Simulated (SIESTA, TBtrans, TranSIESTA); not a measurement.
# Green-function transport: two Pt(100) faces with their outer planes 2.6 Å apart, first of a series, part 4 of 4

How does the conductance change along a series of junctions, the first being two Pt(100) faces with their outer planes 2.6 Å apart? The current runs along the third cell vector; the first and last atoms are layers of the leads.

SIESTA 5.4.2, TranSIESTA 5.4.2 and TBtrans 5.4.2; PBE, numerical atomic orbitals (DZP), PseudoDojo norm-conserving files converted to PSML; Green functions with half-infinite leads (the session's first sound run).

So far, transmission at the Fermi level: step 4 (transmission at zero bias, case gap 2.6 Å) 1.28; step 6 (another cell, case gap 3.1 Å) 0.780; step 8 (another cell, case gap 3.6 Å) 0.469; step 10 (another cell, case gap 4.1 Å) 0.255; step 12 (another cell, case gap 4.6 Å) 0.109.

## Step 14: T(E) at 0 V, case gap 5.2 Å

This step: PBE, numerical atomic orbitals (DZP), PseudoDojo norm-conserving files converted to PSML; open system by non-equilibrium Green functions (TBtrans 5.4.2).

File TBT.fdf:

```
TS.Voltage 0 eV
%block TBT.k
  18 0 0 0.0
  0 18 0 0.0
  0 0 1 0.0
%endblock TBT.k
%block TBT.Contour.line
  from -1.02 eV to 1.02 eV
  delta 0.04 eV
  method mid-rule
%endblock TBT.Contour.line
TBT.T.Bulk true
TBT.DOS.Gf true
TBT.T.Eig 0
TBT.Elecs.Eta 0.0001 eV
%include DEV.fdf
```

Started as:

```bash
> OMP_NUM_THREADS=1 mpirun -n 8 tbtrans TBT.fdf > s5.tbt0.out
```

Output:

```text
[set-up: chosen lines alone; mixer, timer, moment and ruler lines and repeats of a warning are left out throughout]
                           *  WELCOME TO TBtrans  *
reinit: Reading from file TBT.fdf
reinit: System Label: DEV
tbt: Number of transport k-points = 164
tbt: Electronic temperature (reference)             =  300.0000 K
tbt: No applied bias
tbt:           >> Electrodes <<
tbt: >> Left
tbt:   Chemical shift                               =    0.000000 eV
tbt:   Electronic temperature                       =  300.000000 K
[...]
tbt:   Chemical shift                               =    0.000000 eV
tbt:   Electronic temperature                       =  300.000000 K
tbt:   Electrode self-energy imaginary Eta          =  0.1000E-03 eV
ts:              >> TBtrans contour <<
 Left principal cell is perfect!
 Right principal cell is perfect!
Region (4): [A]-device
  [ 5 -- 8 ]
  [ 1 -- 4 ]
  [ 5 -- 6 ]
  [ 9 -- 12 ]
  [ 7 -- 8 ]
Region (4): [TRI] device region
tbt: [memory] sum of electrode and sparse: 4.562 MB
tbt: Estimated file size of DEV.TBT.nc: 7.379 MB
[...]
Currents (ensure entire Fermi function window):
Left -> Right, V [V] / I [A]:  0.00000     V /  0.00000     A
Left -> Right, V [V] / P [W]:  0.00000     V /  0.00000     W
```

It took 40 s on 8 MPI ranks of AMD EPYC 7B13 (Zen 3), shared host; peak memory 0.42 GiB.

One spin. Transmission against energy, zero at the Fermi level:

| energy (eV) | transmission |
| --- | --- |
| -1.000 | 0.0231 |
| -0.920 | 0.0375 |
| -0.880 | 0.0517 |
| -0.800 | 0.0342 |
| -0.760 | 0.0422 |
| -0.720 | 0.0369 |
| -0.640 | 0.0332 |
| -0.600 | 0.0284 |
| -0.520 | 0.0260 |
| -0.480 | 0.0461 |
| -0.440 | 0.0272 |
| -0.360 | 0.0262 |
| -0.320 | 0.0257 |
| -0.240 | 0.0240 |
| -0.160 | 0.0189 |
| -0.120 | 0.0204 |
| -0.080 | 0.0282 |
| -0.040 | 0.0171 |
| 0.000 | 0.0208 |
| 0.040 | 0.0199 |
| 0.120 | 0.0188 |
| 0.160 | 0.0183 |
| 0.240 | 0.0170 |
| 0.320 | 0.0167 |
| 0.360 | 0.0165 |
| 0.440 | 0.0163 |
| 0.520 | 0.0162 |
| 0.600 | 0.0163 |
| 0.640 | 0.0164 |
| 0.720 | 0.0166 |
| 0.800 | 0.0170 |
| 0.880 | 0.0175 |
| 0.920 | 0.0178 |
| 1.000 | 0.0185 |

The conductance is 0.0201 G0, 0.016 times that of the case gap 2.6 Å. Per area that is a resistance of 0.0506 Ω µm².

## Step 15: The series together

The series side by side:

| case | conductance (G₀) |
| --- | --- |
| gap 2.6 Å | 1.276 |
| gap 3.1 Å | 0.7690 |
| gap 3.6 Å | 0.4578 |
| gap 4.1 Å | 0.2467 |
| gap 4.6 Å | 0.1049 |
| gap 5.2 Å | 0.02010 |

The runs together. Table of transmission by energy, zero at the Fermi level:

| energy (eV) | gap 2.6 Å | gap 3.1 Å | gap 3.6 Å | gap 4.1 Å | gap 4.6 Å | gap 5.2 Å |
| --- | --- | --- | --- | --- | --- | --- |
| -1.000 | 1.17 | 0.673 | 0.464 | 0.323 | 0.179 | 0.0231 |
| -0.920 | 1.22 | 0.732 | 0.495 | 0.339 | 0.185 | 0.0375 |
| -0.800 | 1.15 | 0.702 | 0.485 | 0.364 | 0.198 | 0.0342 |
| -0.680 | 1.24 | 0.748 | 0.539 | 0.374 | 0.194 | 0.0354 |
| -0.600 | 1.26 | 0.805 | 0.596 | 0.385 | 0.175 | 0.0284 |
| -0.520 | 1.38 | 0.877 | 0.634 | 0.395 | 0.172 | 0.0260 |
| -0.400 | 1.50 | 0.969 | 0.638 | 0.351 | 0.142 | 0.0217 |
| -0.280 | 1.50 | 0.963 | 0.643 | 0.339 | 0.142 | 0.0251 |
| -0.240 | 1.54 | 0.960 | 0.613 | 0.333 | 0.139 | 0.0240 |
| -0.200 | 1.51 | 0.963 | 0.599 | 0.319 | 0.127 | 0.0205 |
| -0.120 | 1.40 | 0.845 | 0.526 | 0.282 | 0.118 | 0.0204 |
| 0.000 | 1.28 | 0.780 | 0.469 | 0.255 | 0.109 | 0.0208 |
| 0.120 | 1.09 | 0.679 | 0.400 | 0.226 | 0.0983 | 0.0188 |
| 0.200 | 0.911 | 0.640 | 0.400 | 0.215 | 0.0924 | 0.0177 |
| 0.280 | 0.806 | 0.576 | 0.362 | 0.198 | 0.0862 | 0.0168 |
| 0.400 | 0.762 | 0.585 | 0.365 | 0.196 | 0.0842 | 0.0163 |
| 0.520 | 0.739 | 0.583 | 0.361 | 0.193 | 0.0830 | 0.0162 |
| 0.600 | 0.740 | 0.582 | 0.359 | 0.191 | 0.0827 | 0.0163 |
| 0.680 | 0.740 | 0.580 | 0.356 | 0.191 | 0.0830 | 0.0165 |
| 0.800 | 0.765 | 0.585 | 0.357 | 0.192 | 0.0843 | 0.0170 |
| 0.920 | 0.792 | 0.607 | 0.368 | 0.198 | 0.0872 | 0.0178 |
| 1.000 | 0.795 | 0.615 | 0.388 | 0.211 | 0.0918 | 0.0185 |

## Step 16: The series

This step: conductance over a series of junctions (SIESTA post-processed).

The members are gathered to read the trend.

The conductance by gap:

| gap (Å) | conductance (G0 = 2e²/h, a cell) |
| --- | --- |
| 2.60 | 1.28 |
| 3.10 | 0.769 |
| 3.60 | 0.458 |
| 4.10 | 0.247 |
| 4.60 | 0.105 |
| 5.20 | 0.0201 |

## Step 17: What came out

```json
{"conductance, gap 2.6 Å": "1.28 G₀", "conductance, gap 5.2 Å": "0.0201 G₀"}
```

In words: The conductance goes from 1.28 to 0.0201 G0 as the gap goes from 2.6 to 5.2 Å, falling at every step. Past the first member it decays as exp(−βx) with β = 1.70 per Å on average, but the local slope grows steadily, from 1.0 to 2.8. By hand from the second and last members: ln(0.769 / 0.0201) / (5.2 − 3.1) = 1.74. At the widest members the two faces are nearly out of reach of each other's confined orbitals, so the last points fall too fast. In the case gap 2.6 Å the junction passes 60 % of what the lead's channels allow. The geometry stands as built, unrelaxed; at zero bias the first case bears forces up to 1.5 eV/Å on atoms away from the electrode layers. In the case gap 5.2 Å T(E) doesn't run one way near the Fermi level; it lies from 0.017 to 0.028 within 0.08 eV. The transverse mesh and the energy step were not refined, so the conductance is not shown to be converged. TranSIESTA warns that the electrodes have fewer than the 20 k-points along the current that it recommends. Spin-orbit coupling is left out. Of the session's 19 records, 5 are not shown: repeated electrode runs and relaxations, cycles of the same form as earlier ones, some side tests of settings, or summaries that rest on unsound runs.

[Logs are printed without paths, hosts, clocks, repeated set-up lines and the standing remarks that a program may print on its own settings, such as how far it seeks lower states.]

[Hosts, paths, dates, database ids (printed as entryN), source tags and the programs' standing remarks are cut or masked in the printed files.]

[The hand estimate by Mott's formula is printed only where it lies within 25 % of the full integral.]
